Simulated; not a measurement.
## HfS2 monolayer (1T) under uniaxial strain along a, the zigzag direction, with the width clamped

Aim: how do the optical modes of HfS2 monolayer (1T) shift and split under this strain?

Program: an electronic-structure code. Level of theory: DFT PBE, scalar-relativistic, plane waves, PAW; PAW set soft_1. Results are calculated unless marked as measured.

Most raw output is cut from this account.

**1. The structure**

The cell holds 3 atoms: 1 Hf and 2 S. Its edges and angles: a = 3.590 Å, b = 3.590 Å, c = 29.504 Å, α = 90.0°, β = 90.0°, γ = 120.0°. Vacuum lies along c. The height across the vacuum is the one that the program set for its solve, not the one typed.

Structure file:

```cif
data_structure
_symmetry_space_group_name_H-M 'P 1'
_symmetry_Int_Tables_number 1
_cell_length_a 3.5900
_cell_length_b 3.5900
_cell_length_c 29.5040
_cell_angle_alpha 90.000
_cell_angle_beta 90.000
_cell_angle_gamma 120.000
_cell_volume 329.31
loop_
_atom_site_label
_atom_site_type_symbol
_atom_site_fract_x
_atom_site_fract_y
_atom_site_fract_z
_atom_site_occupancy
Hf1 Hf 0.00000 0.00000 0.33894 1
S2 S 0.33333 0.66667 0.38727 1
S3 S 0.66667 0.33333 0.29060 1
```

**2. Bringing the structure to rest**

The cell and atoms are relaxed, since residual forces and stress would shift the frequencies. The program lengthens the typed cell of 20.0 Å along the normal to 29.5 Å, as its cut-off of the electrostatics needs, and moves no atom.

Contents of input.yaml:

```yaml
crystal:
  lattice:
    - [3.59, 0.0, 0.0]
    - [-1.795, 3.10903, 0.0]
    - [0.0, 0.0, 20.0]
  atoms:
    - { symbol: Hf, position: [0.0, 0.0, 0.5] }
    - { symbol: S, position: [0.333333, 0.666667, 0.5713] }
    - { symbol: S, position: [0.666667, 0.333333, 0.4287] }
  periodic: [true, true, false]
kpoints:
  mp_grid: { grid: [9, 9, 1] }
hamiltonian:
  xc: pbe
  pseudopotentials: { kind: paw, paw: { folder: soft_1 } }
scf:
  occupations: { method: gaussian, width: 0.02 }
output:
  forces: true
  stress: true
  eigenvalues: true
relax:
  adjacent_minimum: "off"
  f_tol: 0.005
  max_steps: 80
  cell: { stress_2d_tol: 0.02 }
```

Launch:

```bash
> dft run input.yaml --threads 4 --pin off --max-ram 16384MiB --backend cpu --events-out ev --progress --plain --runs-dir out
```

Wall time 7.9 s (4 threads of Arm Neoverse V2, shared host); peak memory 0.66 GiB; 29 s of CPU time.

Step by step:

```csv
step,energy less that of the first step (eV),largest force component (eV/Å),volume (Å³)
1,0.0000,0.6066,329.31
2,-0.0311,0.4366,337.93
3,-0.0485,0.0087,341.60
4,-0.0486,0.0006,340.85
5*,-0.0492,0.0011,340.85
```

Relaxation steps marked * repeat the geometry before them on a plane-wave basis chosen anew for their cell, so energy and pressure can jump there.

The run keeps the 12 symmetry operations that it works with, so distortions that break them were not tested.

| cell as run | before | after | change |
| --- | --- | --- | --- |
| a (Å) | 3.590 | 3.652 | +1.7 % |
| b (Å) | 3.590 | 3.652 | +1.7 % |

The atoms that moved most (Å, along periodic axes as changes of fractional coordinates times the final cell, across vacuum about the mean position):

| atom | dx | dy | dz | length |
| --- | --- | --- | --- | --- |
| S3 | 0.000 | 0.000 | -0.020 | 0.020 |
| S2 | 0.000 | 0.000 | 0.020 | 0.020 |

Final coordinates:

```xyz
3
Lattice="3.6524 0.0000 0.0000 -1.8262 3.1631 0.0000 0.0000 0.0000 29.5040" Properties=species:S:1:pos:R:3
Hf    0.0000    0.0000   10.0000
S     0.0000    2.1087   11.4462
S     1.8262    1.0544    8.5538
```

Numbers from this step:

```
gap on the k-mesh : 1.328 eV
area per atom     : 3.851 Å²
```

The relaxation ends with a largest force component of 0.0011 eV/Å.

**3. Tight relaxation**

Phonons need small forces and stress, so the relaxation is finished with tight tolerances on 9×9×1 k points.

Contents of input.yaml:

```yaml
crystal:
  lattice:
    - [3.6523977563, 0.0, 0.0]
    - [-1.8261988781, 3.1630692417, 0.0]
    - [0.0, 0.0, 29.504]
  atoms:
    - { symbol: Hf, position: [0.0, 0.0, 0.3389370933] }
    - { symbol: S, position: [0.3333333333, 0.6666666667, 0.3879551057] }
    - { symbol: S, position: [0.6666666667, 0.3333333333, 0.2899190809] }
  periodic: [true, true, false]
kpoints:
  mp_grid: { grid: [9, 9, 1] }
hamiltonian:
  xc: pbe
  pseudopotentials: { kind: paw, paw: { folder: soft_1 } }
scf:
  occupations: { method: fixed }
output:
  forces: true
  stress: true
  eigenvalues: true
  write_density: true
  write_potential: true
  elf: true
  volumetric_format: npy
relax:
  adjacent_minimum: "off"
  f_tol: 0.001
  max_steps: 60
  cell: { stress_2d_tol: 0.002 }
```

The job ended after 6 s (4 threads; peak memory 0.66 GiB).

Little changed from the start: no atom moved by 0.005 Å and no cell edge by 0.1 %.

Numbers from this step:

```
gap on the k-mesh : 1.326 eV
area per atom     : 3.85 Å²
```

Valence density in the ac plane at fractional y = 0.000, with atoms of Hf within 0.2 Å of it. It is the smooth field of the valence electrons, not physical close to the nuclei.

Ten steps, logarithmic in the rise over the least value, from '0' (0 e/Å³) to '9' (26 e/Å³), each cell a mean:
```
00000000000000
00000000000000
00000000000000
00000000000000
00000000000000
00000000000000
00000000000000
00000000000000
00000000000000
00000000000000
00000000000000
00000000000000
00000000000000
00000000000000
00001111111000
98631111112479
65321111111246
00000111100000
00000000000000
00000000000000
00000000000000
00000000000000
00000000000000
00000000000000
```
Columns run along a (3.7 Å), rows up along c (29.5 Å). Atoms in or near the plane, at fractional coordinates: Hf at (0.00, 0.34).

ELF in the ac plane at fractional y = 0.000, with atoms of Hf within 0.2 Å of it. It is the smooth field of the valence electrons, not physical close to the nuclei.

Values, 24 rows by 14 columns, each cell a mean:
```
0.00 0.00 0.00 0.00 0.00 0.00 0.00 0.00 0.00 0.00 0.00 0.00 0.00 0.00
0.00 0.00 0.00 0.00 0.00 0.00 0.00 0.00 0.00 0.00 0.00 0.00 0.00 0.00
0.00 0.00 0.00 0.00 0.00 0.00 0.00 0.00 0.00 0.00 0.00 0.00 0.00 0.00
0.00 0.00 0.00 0.00 0.00 0.00 0.00 0.00 0.00 0.00 0.00 0.00 0.00 0.00
0.00 0.00 0.00 0.00 0.00 0.00 0.00 0.00 0.00 0.00 0.00 0.00 0.00 0.00
0.00 0.00 0.00 0.00 0.00 0.00 0.00 0.00 0.00 0.00 0.00 0.00 0.00 0.00
0.00 0.00 0.00 0.00 0.00 0.00 0.00 0.00 0.00 0.00 0.00 0.00 0.00 0.00
0.00 0.00 0.00 0.00 0.00 0.00 0.00 0.00 0.00 0.00 0.00 0.00 0.00 0.00
0.00 0.00 0.00 0.00 0.00 0.00 0.00 0.00 0.00 0.00 0.00 0.00 0.00 0.00
0.00 0.00 0.00 0.00 0.00 0.00 0.00 0.00 0.00 0.00 0.00 0.00 0.00 0.00
0.00 0.00 0.00 0.00 0.00 0.00 0.00 0.00 0.00 0.00 0.00 0.00 0.00 0.00
0.00 0.00 0.00 0.00 0.00 0.00 0.00 0.00 0.00 0.00 0.00 0.00 0.00 0.00
0.00 0.00 0.00 0.00 0.01 0.01 0.02 0.02 0.02 0.01 0.01 0.00 0.00 0.00
0.01 0.02 0.04 0.10 0.20 0.32 0.40 0.42 0.38 0.29 0.18 0.07 0.03 0.01
0.07 0.08 0.15 0.36 0.58 0.72 0.76 0.77 0.76 0.69 0.54 0.28 0.13 0.08
0.75 0.73 0.62 0.36 0.20 0.26 0.38 0.41 0.35 0.23 0.21 0.45 0.66 0.74
0.42 0.40 0.34 0.29 0.37 0.52 0.63 0.64 0.60 0.48 0.34 0.29 0.36 0.41
0.04 0.05 0.12 0.30 0.49 0.62 0.69 0.70 0.68 0.59 0.45 0.23 0.10 0.05
0.00 0.00 0.01 0.03 0.06 0.11 0.16 0.17 0.15 0.10 0.05 0.02 0.01 0.00
0.00 0.00 0.00 0.00 0.00 0.00 0.00 0.00 0.00 0.00 0.00 0.00 0.00 0.00
0.00 0.00 0.00 0.00 0.00 0.00 0.00 0.00 0.00 0.00 0.00 0.00 0.00 0.00
0.00 0.00 0.00 0.00 0.00 0.00 0.00 0.00 0.00 0.00 0.00 0.00 0.00 0.00
0.00 0.00 0.00 0.00 0.00 0.00 0.00 0.00 0.00 0.00 0.00 0.00 0.00 0.00
0.00 0.00 0.00 0.00 0.00 0.00 0.00 0.00 0.00 0.00 0.00 0.00 0.00 0.00
```
Columns run along a (3.7 Å), rows up along c (29.5 Å). Atoms in or near the plane, at fractional coordinates: Hf at (0.00, 0.34).

Electrostatic potential energy in the ac plane at fractional y = 0.000, with atoms of Hf within 0.2 Å of it. With pseudopotentials it is smooth inside the atoms' cores, unlike the true potential.

Ten even steps from '0' (-20 eV) to '9' (0 eV), each cell a mean:
```
99999999999999
99999999999999
99999999999999
99999999999999
99999999999999
99999999999999
99999999999999
99999999999999
99999999999999
99999999999999
99999999999999
99999999999999
99999999999999
99999999999999
66777776777776
00003677752000
11235677765321
99998888889999
99999999999999
99999999999999
99999999999999
99999999999999
99999999999999
99999999999999
```
Columns run along a (3.7 Å; values clipped at the 3rd and 97th percentile), rows up along c (29.5 Å). Atoms in or near the plane, at fractional coordinates: Hf at (0.00, 0.34).

The largest force component left is 0.43 meV/Å, within the tolerances set.

**4. Modes at rest**

Phonons follow from the second derivative of the energy, found here by linear response.

The modes at rest are the reference of the series.

input.yaml, the sections that differ from step 3:

```yaml
crystal:
  lattice:
    - [3.6519282786, 0.0, 0.0]
    - [-1.8259641393, 3.1626626621, 0.0]
    - [0.0, 0.0, 29.504]
  atoms:
    - { symbol: Hf, position: [0.0, 0.0, 0.3389370933] }
    - { symbol: S, position: [0.3333333333, 0.6666666667, 0.3879577897] }
    - { symbol: S, position: [0.6666666667, 0.3333333333, 0.2899163969] }
  periodic: [true, true, false]
output:
  eigenvalues: true
phonons:
  method: dfpt
# kpoints, hamiltonian, scf: as in step 3
# relax: removed
```

The job ended after 35 s (4 threads; peak memory 1.1 GiB).

This step gave:

```
sum-rule residual before enforcement                    : 1.55e-4 eV/Å²
point group                                             : -3m
highest optical mode at the zone centre (no LO-TO term) : 314.2 cm⁻¹
lowest optical zone-centre mode                         : 141.4 cm⁻¹
```

Without the LO-TO term. Patterns of degenerate modes are one choice out of their space. Modes at Γ, with each element's share of the kinetic energy:

```
mode  frequency (cm⁻¹)  symmetry  Hf %  S %
   1               0.0  acoustic    74   26
   2               0.0  acoustic    74   26
   3               0.0  acoustic    74   26
   4             141.4        Eu    26   74
   5             141.4        Eu    26   74
   6             250.0        Eg     0  100
   7             250.0        Eg     0  100
   8             313.2       A2u    26   74
   9             314.2       A1g     0  100
```

Displacements in mode 4 (141.4 cm⁻¹), the largest set to 1:
```
Hf1  0.00 -0.36  0.00
S2   0.00  1.00  0.00
S3   0.00  1.00  0.00
```

Displacements in mode 9 (314.2 cm⁻¹), the largest set to 1:
```
Hf1  0.00  0.00  0.00
S2   0.00  0.00 -1.00
S3   0.00  0.00  1.00
```

Before it was imposed, the acoustic sum rule was missed by 1.6e-4 eV/Å². Small misses are needed for a sound result but don't prove that mesh and cutoff are converged. The lowest optical mode is real, 141 cm⁻¹.

**5. A member of the series: uniaxial strain of +5 % along a, the zigzag direction, with the width clamped**

The cell takes a uniaxial strain of +5 % along a, the zigzag direction, with the width clamped. The cell is held, and the atoms relax in it.

Contents of input.yaml:

```yaml
crystal:
  lattice:
    - [3.8345246926, 0.0, 0.0]
    - [-1.9172623463, 3.1626626621, 0.0]
    - [0.0, 0.0, 29.504]
  atoms:
    - { symbol: Hf, position: [0.0, 0.0, 0.3389370933] }
    - { symbol: S, position: [0.3359522449, 0.6719044897, 0.3868259685] }
    - { symbol: S, position: [0.6640477551, 0.3280955103, 0.2910482181] }
  periodic: [true, true, false]
kpoints:
  mp_grid: { grid: [9, 9, 1] }
hamiltonian:
  xc: pbe
  pseudopotentials: { kind: paw, paw: { folder: soft_1 } }
scf:
  occupations: { method: gaussian, width: 0.02 }
output:
  forces: true
  stress: true
  eigenvalues: true
relax:
  adjacent_minimum: "off"
  f_tol: 0.001
  max_steps: 60
```

The job ended after 13 s (4 threads; peak memory 0.68 GiB).

The steps of the relaxation:

```csv
step,energy less that of the first step (eV),largest force component (eV/Å)
1,0.0000,0.0874
2,0.0006,0.1220
3,-0.0008,0.0024
4,-0.0008,0.0003
```

Relaxation step 2 was tried and not accepted.

The run keeps the 4 symmetry operations that it works with, so distortions that break them were not tested.

Final coordinates:

```xyz
3
Lattice="3.8345 0.0000 0.0000 -1.9173 3.1627 0.0000 0.0000 0.0000 29.5040" Properties=species:S:1:pos:R:3
Hf    0.0000    0.0000   10.0000
S     0.0000    2.1287   11.4045
S     1.9173    1.0340    8.5955
```

This step gave:

```
gap on the k-mesh : 1.462 eV
area per atom     : 4.042 Å²
```

The largest force component left is 0.26 meV/Å.

**6. Modes of this member: uniaxial strain of +5 % along a, the zigzag direction, with the width clamped**

The zone-centre modes follow for uniaxial strain of +5 % along a, the zigzag direction, with the width clamped.

input.yaml, the sections that differ from step 5:

```yaml
crystal:
  lattice:
    - [3.8345246926, 0.0, 0.0]
    - [-1.9172623463, 3.1626626621, 0.0]
    - [0.0, 0.0, 29.504]
  atoms:
    - { symbol: Hf, position: [0.0, 0.0, 0.3389370933] }
    - { symbol: S, position: [0.3365365777, 0.6730731553, 0.3865401822] }
    - { symbol: S, position: [0.6634634223, 0.3269268447, 0.2913340044] }
  periodic: [true, true, false]
scf:
  occupations: { method: fixed }
output:
  eigenvalues: true
phonons:
  method: dfpt
# kpoints, hamiltonian: as in step 5
# relax: removed
```

It took 66 s on 4 threads; peak memory 1.2 GiB; 4 min of CPU time.

Numbers from this step:

```
sum-rule residual before enforcement                    : 1.03e-4 eV/Å²
point group                                             : 2/m
highest optical mode at the zone centre (no LO-TO term) : 301.2 cm⁻¹
lowest optical zone-centre mode                         : 119.2 cm⁻¹
```

Without the LO-TO term. Patterns of degenerate modes are one choice out of their space. The modes at Γ (shares of kinetic energy by element, %):

```
mode  frequency (cm⁻¹)  symmetry  Hf %  S %
   1               0.0  acoustic    74   26
   2               0.0  acoustic    74   26
   3               0.0  acoustic    74   26
   4             119.2        Au    26   74
   5             138.8        Bu    26   74
   6             242.1        Bg     0  100
   7             251.7        Ag     0  100
   8             297.2        Bu    26   74
   9             301.2        Ag     0  100
```

The lowest optical mode is real, 119 cm⁻¹, and the highest lies at 301.2 cm⁻¹.

Between step 4 and this run (strain 5 %) the value for the highest optical mode at the zone centre (no LO-TO term) moves from 314 cm⁻¹ to 301 cm⁻¹ (-4 %).

(Part 1 of 2 ends here.)

[Logs are printed without paths, hosts, clocks, repeated set-up lines and the standing remarks that a program may print on its own settings, such as how far it seeks lower states.]

[Hosts, paths, dates, database ids (printed as entryN), source tags and the programs' standing remarks are cut or masked in the printed files.]
